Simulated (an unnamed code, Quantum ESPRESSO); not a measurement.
# STM maps of 1T-GeBr2, 1 layer, part 3 of 4

Wanted: constant-height and constant-current maps of 1T-GeBr2, 1 layer.

Quantum ESPRESSO 7.5; plane-wave DFT, PBEsol, GBRV ultrasoft pseudopotentials; geometry and cross-check by the unnamed code with PAW datasets.

So far. Step 2 (Relaxation with the unnamed code): The relaxation lowers the energy by 1046 meV an atom. Step 4 (Potential by pp.x): The vacuum is flat to 0.1 meV/Å, so its level is well defined. Inside the slab the curve depends on the local part of the pseudopotentials; only the vacuum level has a meaning of its own.

## 6. Image for the window -1 to 0 eV

Level of this step: Tersoff-Hamann image from the integrated local DOS; plane-wave DFT, PBEsol, GBRV ultrasoft pseudopotentials (Quantum ESPRESSO).

plot_num = 10 sums |ψ|² between emin and emax. In the Tersoff-Hamann picture the current is taken as proportional to this sum, best at low bias; filled states show at negative sample bias.

ildos0.in reads:

```
&inputpp
  prefix = 'nscf'
  outdir = './out'
  filplot = 'ildos0.dat'
  plot_num = 10
  emin = -1.0637
  emax = -0.0637
/
```

On the command line:

```console
> OMP_NUM_THREADS=1 mpirun -n 4 pp.x -in ildos0.in > ildos0.out
```

The program printed:

```text
[banner, memory and clock lines left out]
Program POST-PROC v.7.5 starts

          URL

     ./out/nscf.save/

     IMPORTANT: XC functional enforced from input :
     Exchange-correlation= PBESOL
                           (   1   4  10   8   0   0   0)
     Any further DFT definition will be discarded
     Please, verify this is what you really want

     negative rho (up, down):  5.328E-05 0.000E+00

     Calling punch_plot, plot_num =  10
     Writing data to file  ildos0.dat
     Message from routine chdens:
     namelist plot not found or invalid, exiting
```

Read from the output:

```
corrugation, -1 to 0 eV, current set at 2.5 Å                                   : 0.5377 Å
corrugation, -1 to 0 eV, current set at 3.5 Å                                   : 0.1724 Å
decay constant κ of the states from -1 to 0 eV (the density falls as exp(−2κz)) : 1.215 Å⁻¹
```

Window -1 to 0 eV. The planar mean of the window's density by height over the top atom:

| height over the top atom (Å) | planar mean of the window's density (e/Å³) |
| --- | --- |
| 1.50 | 0.00239 |
| 1.70 | 0.00149 |
| 1.90 | 9.3e-4 |
| 2.10 | 5.8e-4 |
| 2.30 | 3.6e-4 |
| 2.50 | 2.2e-4 |
| 2.70 | 1.4e-4 |
| 2.90 | 8.6e-5 |
| 3.10 | 5.3e-5 |
| 3.30 | 3.3e-5 |
| 3.50 | 2.0e-5 |
| 3.70 | 1.2e-5 |
| 3.90 | 7.5e-6 |
| 4.10 | 4.5e-6 |
| 4.30 | 2.8e-6 |
| 4.50 | 1.7e-6 |
| 4.70 | 1.0e-6 |
| 4.90 | 6.2e-7 |

Density over a1 and a2. Window -1 to 0 eV about the Fermi level; constant height, 2.5 Å over the top atom.

Values in units of 1e-4 e/Å³, 12 rows by 16 columns, each cell a mean:
```
1.4 1.5 1.7 2.0 2.3 2.6 2.8 2.9 2.9 2.7 2.5 2.2 1.9 1.6 1.5 1.4
1.6 1.8 2.1 2.6 2.9 3.3 3.5 3.5 3.3 3.0 2.6 2.3 1.9 1.6 1.5 1.5
1.9 2.2 2.6 3.1 3.6 3.8 3.9 3.8 3.5 3.1 2.6 2.2 1.8 1.6 1.5 1.6
2.2 2.6 3.1 3.6 4.0 4.2 4.1 3.9 3.5 3.0 2.4 2.0 1.8 1.6 1.6 1.8
2.5 2.9 3.4 3.8 4.1 4.1 3.9 3.5 3.1 2.6 2.1 1.8 1.6 1.6 1.8 2.0
2.6 3.0 3.4 3.7 3.8 3.7 3.4 3.0 2.6 2.2 1.8 1.6 1.6 1.6 1.9 2.2
2.5 2.8 3.1 3.2 3.2 3.0 2.7 2.4 2.1 1.8 1.6 1.5 1.5 1.7 1.9 2.2
2.3 2.5 2.6 2.6 2.5 2.4 2.2 1.9 1.7 1.6 1.5 1.5 1.5 1.7 1.8 2.1
2.0 2.1 2.1 2.1 2.0 1.9 1.7 1.6 1.5 1.5 1.5 1.5 1.5 1.6 1.7 1.9
1.7 1.7 1.7 1.7 1.7 1.6 1.6 1.6 1.6 1.6 1.6 1.6 1.6 1.6 1.6 1.6
1.4 1.4 1.5 1.5 1.6 1.7 1.8 1.9 1.9 1.9 1.9 1.8 1.7 1.6 1.5 1.5
1.3 1.4 1.5 1.6 1.8 2.0 2.2 2.3 2.4 2.3 2.2 2.0 1.8 1.6 1.5 1.4
```
Columns: a1 from 0 to 0.963; rows upwards: a2 from 0 to 0.963.

Tip height over the top atom over a1 and a2. Window -1 to 0 eV about the Fermi level; constant current, set by the mean density at 2.5 Å.

Ten even steps from '_' (2.19 Å) to '@' (2.72 Å):
```
____..::----==++******##########******++==----::..____
__..::--====++****######%%%%######****++====--::..____
..::--====++**####%%%%%%%%%%%%%%####**++====--::..____
::--====++**####%%%%%%%%%%%%%%%%####**++====--::......
----==++**####%%%%@@@@@@@@@@%%%%####**++==----::....::
--==++**####%%%%@@@@@@@@@@@@%%%%####**++==--::::::::::
==++**####%%%%@@@@@@@@@@@@@@%%%%####**++==--::::::::--
++****##%%%%@@@@@@@@@@@@@@@@%%%%##****++==--::::::--==
++**##%%%%@@@@@@@@@@@@@@@@@@%%%%##**++==----::::----==
****##%%%%@@@@@@@@@@@@@@@@%%%%##****++==--::::::--==++
**####%%%%@@@@@@@@@@@@@@%%%%####**++==----::::----==++
**##%%%%%%@@@@@@@@@@@@%%%%%%##**++====--::::::--====++
**##%%%%%%@@@@@@@@@@%%%%%%##**++++==--::::::::--==++++
**####%%%%%%%%%%%%%%%%####****++==--::::::::::--==++**
**####%%%%%%%%%%%%%%####**++++==--::::....::::--==++++
****################****++++==--::::......::::--==++++
******##########******++====--::::........::::--====++
++****************++++====--::::..........::::--====++
++++++++++++++++++====----::::............::::----====
==================------::::::..........::::::------==
----======----------::::::::::::::::::::::::::::------
------------::::::::::::::::::::::::::::::::::::::::::
::::::::::::::::::::::--------------------::::::::::::
............::::::------==============------::::::....
________....::::----======++++++++======----::::....__
________..::::--====++++++++**++++++++====--::::..____
______..::----==++++****************++++==----::..____
```
Columns: a1 from 0 to 0.963; rows upwards: a2 from 0 to 0.963.

Density over a1 and a2. Window -1 to 0 eV about the Fermi level; constant height, 3.5 Å over the top atom.

Values in units of 1e-5 e/Å³, 12 rows by 16 columns, each cell a mean:
```
1.7 1.7 1.8 1.9 2.0 2.1 2.2 2.2 2.2 2.2 2.1 2.0 1.9 1.8 1.7 1.7
1.8 1.9 2.0 2.1 2.2 2.3 2.4 2.4 2.4 2.3 2.1 2.0 1.9 1.8 1.7 1.7
1.9 2.0 2.1 2.3 2.4 2.5 2.5 2.5 2.4 2.3 2.1 2.0 1.9 1.8 1.8 1.8
2.0 2.1 2.3 2.5 2.6 2.6 2.6 2.5 2.4 2.2 2.1 2.0 1.9 1.8 1.8 1.9
2.1 2.2 2.4 2.5 2.6 2.6 2.5 2.4 2.3 2.1 2.0 1.9 1.8 1.8 1.9 2.0
2.1 2.3 2.4 2.5 2.5 2.5 2.4 2.3 2.1 2.0 1.9 1.8 1.8 1.8 1.9 2.0
2.1 2.2 2.3 2.3 2.3 2.3 2.2 2.1 2.0 1.9 1.8 1.8 1.8 1.8 1.9 2.0
2.0 2.1 2.1 2.1 2.1 2.1 2.0 1.9 1.9 1.8 1.8 1.8 1.8 1.8 1.9 2.0
1.9 1.9 2.0 1.9 1.9 1.9 1.9 1.8 1.8 1.8 1.7 1.8 1.8 1.8 1.9 1.9
1.8 1.8 1.8 1.8 1.8 1.8 1.8 1.8 1.8 1.8 1.8 1.8 1.8 1.8 1.8 1.8
1.7 1.7 1.7 1.8 1.8 1.8 1.9 1.9 1.9 1.9 1.9 1.9 1.8 1.8 1.8 1.7
1.7 1.7 1.7 1.8 1.9 1.9 2.0 2.0 2.1 2.0 2.0 1.9 1.9 1.8 1.7 1.7
```
Columns: a1 from 0 to 0.963; rows upwards: a2 from 0 to 0.963.

Tip height over the top atom over a1 and a2. Window -1 to 0 eV about the Fermi level; constant current, set by the mean density at 3.5 Å.

Ten even steps from '_' (3.42 Å) to '@' (3.60 Å):
```
______....::--====++++++******++++++====--::....______
____....::--==++++******####******++++==--::....______
__....::--====++**######%%######**++====--::....______
....::--==++++**##%%%%%%%%%%%%##**++++==--::....______
..::--==++****##%%%%%%%%%%%%%%##****++==--::..........
::--====++**##%%@@@@@@@@@@@@%%##**++====--::::......::
--==++++**##%%%%@@@@@@@@@@%%%%##**++++==--::........::
--==++**##%%@@@@@@@@@@@@@@@@%%##**++==--::::......::::
==++**##%%%%@@@@@@@@@@@@@@%%%%##**++==--::::....::::--
==++**##%%%%@@@@@@@@@@@@%%%%##**++====--::......::--==
++++**##%%%%@@@@@@@@@@%%%%##**++++==--::::....::::--==
++**##%%%%%%@@@@@@@@%%%%%%##**++==----::......::----==
++**####%%%%@@%%@@%%%%####**++==----::........::----==
++****##%%%%%%%%%%%%##****++==----::::......::::----==
++++**##############**++++==----::::........::::----==
++++****************++++==----::......__......::----==
==++++++++**++++++++====----::::....____....::::----==
====++==++++==++======----::::....______....::::----==
--==============------::::......________......::::----
----------------::::::::......................::::::::
::::::::::::::::::::............................::::::
............::..............::::..::::..............::
......................::::::::::::::::::::............
__________........::::::--------------::::::........__
__________......::::--------------------::::......____
__________..::::::--==================--::::::..______
________....::----====++++++++++++====----::....______
```
Columns: a1 from 0 to 0.963; rows upwards: a2 from 0 to 0.963.

Density of the states in the window in the ca plane at fractional y = 0.000, with atoms of Ge within 0.2 Å of it.

Values in units of 1e-2 Å⁻³, 5 rows by 16 columns, each cell a mean:
```
0.0 0.0 0.0 0.0 0.0 0.1 0.2 0.8 1.1 0.2 0.1 0.0 0.0 0.0 0.0 0.0
0.0 0.0 0.0 0.0 0.1 0.5 1.2 0.5 0.6 1.1 0.6 0.1 0.0 0.0 0.0 0.0
0.0 0.0 0.0 0.0 0.1 0.7 1.9 0.4 0.3 1.8 1.0 0.1 0.0 0.0 0.0 0.0
0.0 0.0 0.0 0.0 0.0 0.3 0.8 0.7 0.9 0.7 0.4 0.1 0.0 0.0 0.0 0.0
0.0 0.0 0.0 0.0 0.0 0.0 0.1 0.8 1.4 0.1 0.1 0.0 0.0 0.0 0.0 0.0
```
Columns run along c (18.8 Å), rows up along a (3.3 Å). Atoms in or near the plane, at fractional coordinates: Ge at (0.50, 0.00).

Shared out to the nearest atoms, the density of the states in the window has 85 % on Br; its largest share on one atom is 42 % (Br3), and it takes 2 of the 3 atoms to pass 80 %.

## 7. States from 0 to 1 eV

ildos1.in reads:

```
&inputpp
  prefix = 'nscf'
  outdir = './out'
  filplot = 'ildos1.dat'
  plot_num = 10
  emin = -0.0637
  emax = 0.9363
/
```

On the command line:

```console
> OMP_NUM_THREADS=1 mpirun -n 4 pp.x -in ildos1.in > ildos1.out
```

This step gave:

| Property | Result |
| --- | --- |
| corrugation, 0 to 1 eV, current set at 2.5 Å | 0.9125 Å |
| corrugation, 0 to 1 eV, current set at 3.5 Å | 0.6150 Å |
| decay constant κ of the states from 0 to 1 eV (the density falls as exp(−2κz)) | 1.361 Å⁻¹ |

Window 0 to 1 eV. The planar mean of the window's density by height over the top atom:

| height over the top atom (Å) | planar mean of the window's density (e/Å³) |
| --- | --- |
| 1.50 | 0.00334 |
| 1.70 | 0.00206 |
| 1.90 | 0.00124 |
| 2.10 | 7.4e-4 |
| 2.30 | 4.4e-4 |
| 2.50 | 2.6e-4 |
| 2.70 | 1.5e-4 |
| 2.90 | 8.8e-5 |
| 3.10 | 5.1e-5 |
| 3.30 | 3.0e-5 |
| 3.50 | 1.7e-5 |
| 3.70 | 9.9e-6 |
| 3.90 | 5.7e-6 |
| 4.10 | 3.3e-6 |
| 4.30 | 1.9e-6 |
| 4.50 | 1.1e-6 |
| 4.70 | 6.5e-7 |
| 4.90 | 3.8e-7 |

Density over a1 and a2. Window 0 to 1 eV about the Fermi level; constant height, 2.5 Å over the top atom.

Ten even steps from '0' (0.61 × 1e-4 e/Å³) to '9' (5.51 × 1e-4 e/Å³):
```
333333344444555444443333333
333334445555665555444333333
333344556666666665544333333
333445566777777665544333323
334455677888887765544333223
334556788899888765543332223
344567889999988765443322223
345667899999987665433222223
345678899999887654332222223
345678999999876543322111223
445678999998765443221111223
456678899887665432211111223
456678888876654321110011123
455677887765543211000001123
445667776654432110000001123
445666666544321100000001123
345555555433211000000001123
344555544332210000000001223
344444443322110000000011223
334444333221100000000011223
333333332211100000000111223
333333322211110000011112223
333333222211111111111122223
333332222222211111222222223
333322222222222222222222223
333333333333333333333333333
233333333334444443333333333
```
Columns: a1 from 0 to 0.963; rows upwards: a2 from 0 to 0.963.

Tip height over the top atom over a1 and a2. Window 0 to 1 eV about the Fermi level; constant current, set by the mean density at 2.5 Å.

Ten even steps from '0' (1.84 Å) to '9' (2.76 Å):
```
666666777777777777777666666
666677778888888888777766666
666777788888888888777766666
667778888999999888877766666
667788899999999988877666666
677788999999999988777666566
677889999999999988776655556
678889999999999888766555556
778899999999999887765555556
778899999999998877655444556
778899999999988776554444556
778899999999887765543334556
778899999998877655433334556
778899999988776544322234456
778889998887765432211223456
778888888877654321101123456
778888888776554210000124556
777788777765543210001234556
677777776655432100001234556
677777766554332110112334556
667776665544332211223344556
666666655544333222333445556
666666655544444334444455566
666666555555554445555555566
666666655555555555555556666
666666666666666666666666666
666666666777777777766666666
```
Columns: a1 from 0 to 0.963; rows upwards: a2 from 0 to 0.963.

Density over a1 and a2. Window 0 to 1 eV about the Fermi level; constant height, 3.5 Å over the top atom.

Ten even steps from '0' (0.64 × 1e-5 e/Å³) to '9' (2.86 × 1e-5 e/Å³):
```
444555555555555555555555444
444555556666666666555554444
455555666777777766655555444
455566677788887776665554444
455566778888888776655544444
455667788999988776655444444
455677889999988776554443344
456678899999988766544333334
456778999999987765443333334
456788999999887654433222334
456788999998876544322222234
456788999988765433221112233
456788888887654332111111233
456778888776543321100011233
456777777765433211000011233
456677776654332100000001233
456666666544321100000011234
455666655443211000000011234
455565554432210000000012234
455555544332110000000112334
455555443322110000001122334
455554443322111101111223344
454544433322211111122233344
444444433332222222223333444
444444443333333333333344444
444444444444333334444444444
544444444444444444444444444
```
Columns: a1 from 0 to 0.963; rows upwards: a2 from 0 to 0.963.

Tip height over the top atom over a1 and a2. Window 0 to 1 eV about the Fermi level; constant current, set by the mean density at 3.5 Å.

Values in Å, 12 rows by 16 columns, each cell a mean:
```
3.50 3.50 3.52 3.53 3.54 3.55 3.55 3.56 3.56 3.55 3.54 3.54 3.52 3.51 3.50 3.50
3.51 3.52 3.55 3.57 3.59 3.61 3.62 3.62 3.61 3.60 3.57 3.55 3.53 3.51 3.49 3.49
3.51 3.54 3.57 3.61 3.64 3.65 3.66 3.65 3.64 3.61 3.57 3.54 3.50 3.48 3.47 3.48
3.51 3.56 3.60 3.64 3.66 3.67 3.67 3.65 3.63 3.59 3.54 3.49 3.45 3.43 3.43 3.46
3.51 3.57 3.61 3.65 3.66 3.66 3.65 3.62 3.58 3.52 3.46 3.40 3.36 3.36 3.39 3.44
3.51 3.57 3.61 3.64 3.65 3.64 3.61 3.57 3.51 3.43 3.35 3.28 3.26 3.29 3.36 3.43
3.51 3.56 3.60 3.62 3.61 3.59 3.54 3.48 3.40 3.31 3.21 3.16 3.17 3.25 3.35 3.43
3.51 3.55 3.57 3.58 3.56 3.52 3.46 3.38 3.29 3.19 3.10 3.09 3.15 3.26 3.36 3.44
3.51 3.53 3.54 3.53 3.50 3.45 3.38 3.30 3.22 3.14 3.11 3.14 3.21 3.31 3.39 3.45
3.50 3.51 3.52 3.50 3.46 3.42 3.36 3.30 3.25 3.22 3.23 3.26 3.32 3.38 3.43 3.47
3.50 3.50 3.49 3.48 3.45 3.43 3.39 3.37 3.36 3.35 3.36 3.38 3.41 3.44 3.47 3.49
3.51 3.50 3.50 3.49 3.48 3.48 3.47 3.47 3.47 3.47 3.47 3.47 3.48 3.49 3.49 3.50
```
Columns: a1 from 0 to 0.963; rows upwards: a2 from 0 to 0.963.

## 8. States from -0.3 to 0 eV

ildos2.in reads:

```
&inputpp
  prefix = 'nscf'
  outdir = './out'
  filplot = 'ildos2.dat'
  plot_num = 10
  emin = -0.3637
  emax = -0.0637
/
```

On the command line:

```console
> OMP_NUM_THREADS=1 mpirun -n 4 pp.x -in ildos2.in > ildos2.out
```

Window -0.3 to 0 eV. The planar mean of the window's density stays at 0 e/Å³ for height over the top atom from 1.5 to 4.9 Å.

The density is 0 e/Å³ all over the map of a1 and a2.

## 9. Image for the window 0 to 2.2 eV

ildos3.in reads:

```
&inputpp
  prefix = 'nscf'
  outdir = './out'
  filplot = 'ildos3.dat'
  plot_num = 10
  emin = -0.0637
  emax = 2.1363
/
```

On the command line:

```console
> OMP_NUM_THREADS=1 mpirun -n 4 pp.x -in ildos3.in > ildos3.out
```

Read from the output:

```
corrugation, 0 to 2.2 eV, current set at 2.5 Å                                   : 0.4523 Å
corrugation, 0 to 2.2 eV, current set at 3.5 Å                                   : 0.2168 Å
decay constant κ of the states from 0 to 2.2 eV (the density falls as exp(−2κz)) : 1.156 Å⁻¹
```

Window 0 to 2.2 eV. The planar mean of the window's density by height over the top atom:

| height over the top atom (Å) | planar mean of the window's density (e/Å³) |
| --- | --- |
| 1.50 | 0.00860 |
| 1.70 | 0.00555 |
| 1.90 | 0.00353 |
| 2.10 | 0.00223 |
| 2.30 | 0.00141 |
| 2.50 | 8.9e-4 |
| 2.70 | 5.6e-4 |
| 2.90 | 3.5e-4 |
| 3.10 | 2.2e-4 |
| 3.30 | 1.4e-4 |
| 3.50 | 8.8e-5 |
| 3.70 | 5.5e-5 |
| 3.90 | 3.5e-5 |
| 4.10 | 2.2e-5 |
| 4.30 | 1.4e-5 |
| 4.50 | 8.9e-6 |
| 4.70 | 5.7e-6 |
| 4.90 | 3.7e-6 |

Tip height over the top atom over a1 and a2. Window 0 to 2.2 eV about the Fermi level; constant current, set by the mean density at 2.5 Å.

Ten even steps from '0' (2.25 Å) to '9' (2.70 Å):
```
223344555666666666555443322
333445566777777776655443332
334455677788888777655443333
344566778888888877665443333
345567788999998877655433333
455677889999998877655433333
456778899999998877654433334
556788999999998876554333334
567789999999998776543322334
567889999999988765443222344
567889999999887655432222345
667889999998876654322122345
667889999988766543211112345
667888888887665432111112345
667788888776654321100112345
567777777765543211000112345
566777776655432110000112345
556666665544321100000112344
555565555443211000000112344
455555544332211000001122334
444444443322111111111122334
344443333222211111112222333
333333333222222222222223333
333333333333333333333333333
323333333344444444443333333
222333344445555555444433332
223333445555666655554433332
```
Columns: a1 from 0 to 0.963; rows upwards: a2 from 0 to 0.963.

(Part 3 of 4 ends here.)

[Logs are printed without paths, hosts, clocks, repeated set-up lines and the standing remarks that a program may print on its own settings, such as how far it seeks lower states.]

[Hosts, paths, dates, database ids (printed as entryN), source tags and the programs' standing remarks are cut or masked in the printed files.]

[Maps of the electrostatic potential energy from the unnamed code leave out the sawtooth potential of an applied field or a dipole correction, so their vacuum need not be flat; planar profiles and work functions include it.]
